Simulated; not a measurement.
**A hypothetical structure for ZrZn3Fe2**

Symmetry: P6/mmm, No. 191, hexagonal system. Conventional cell: a = 4.848 Å, b = 4.848 Å, c = 4.180 Å, α = 90.00°, β = 90.00°, γ = 120.00°. Nearest to Zr lie 6 Fe at 2.80 Å. Nearest to Zn lie 4 Zn at 2.42 Å and 4 Fe at 2.52 Å. Fe has 6 Zn at 2.52 Å and 3 Zr at 2.80 Å and 3 Fe at 2.80 Å nearest. Farther neighbours are not listed.

```
Zr Zn Fe
1.0
     4.84823    0.00000    0.00000
    -2.42412    4.19869    0.00000
     0.00000    0.00000    4.17965
Zr Zn Fe
1 3 2
Cartesian
  0.0000 0.0000 0.0000
  -1.2121 2.0993 2.0898
  1.2121 2.0993 2.0898
  2.4241 0.0000 2.0898
  2.4241 1.3996 0.0000
  0.0000 2.7991 0.0000
```

| Item | Value |
| --- | --- |
| method | DFT, PBEsol, plane-wave PAW, files of the set soft_1, scalar-relativistic, ferromagnetic start, cell and ions relaxed at zero pressure; PAW set soft_1 |
| program | unnamed code |
| settings | cutoff 420 eV, 6×6×7 k-mesh, Fermi-Dirac occupations, smearing width 0.05 eV, collinear spin, PAW set soft 1, starting moments 0 0 0 0 3 3 μB |
| cost | 1 run, 37 s in all on 4 threads of Arm Neoverse V1, shared host (the runs of this entry) |
| notes | The run is spin-polarised, with a total moment of 4.02 μB a cell (absolute 4.74). |
| space group, relaxed | P6/mmm |
| conventional cell | a = 4.848, b = 4.848, c = 4.180 Å; α = 90.0°, β = 90.0°, γ = 120.0° |
| volume per atom | 14.18 Å³ (guess 13.90) |
| total moment | 4.02 μB in the cell of 6 atoms |

ZrZn3Fe2 relaxes to P6/mmm with a = 4.848, b = 4.848 and c = 4.180 Å. The guessed volume was 2 % too small.

[Logs are printed without paths, hosts, clocks, repeated set-up lines and the standing remarks that a program may print on its own settings, such as how far it seeks lower states.]

[Hosts, paths, dates, database ids (printed as entryN), source tags and the programs' standing remarks are cut or masked in the printed files.]
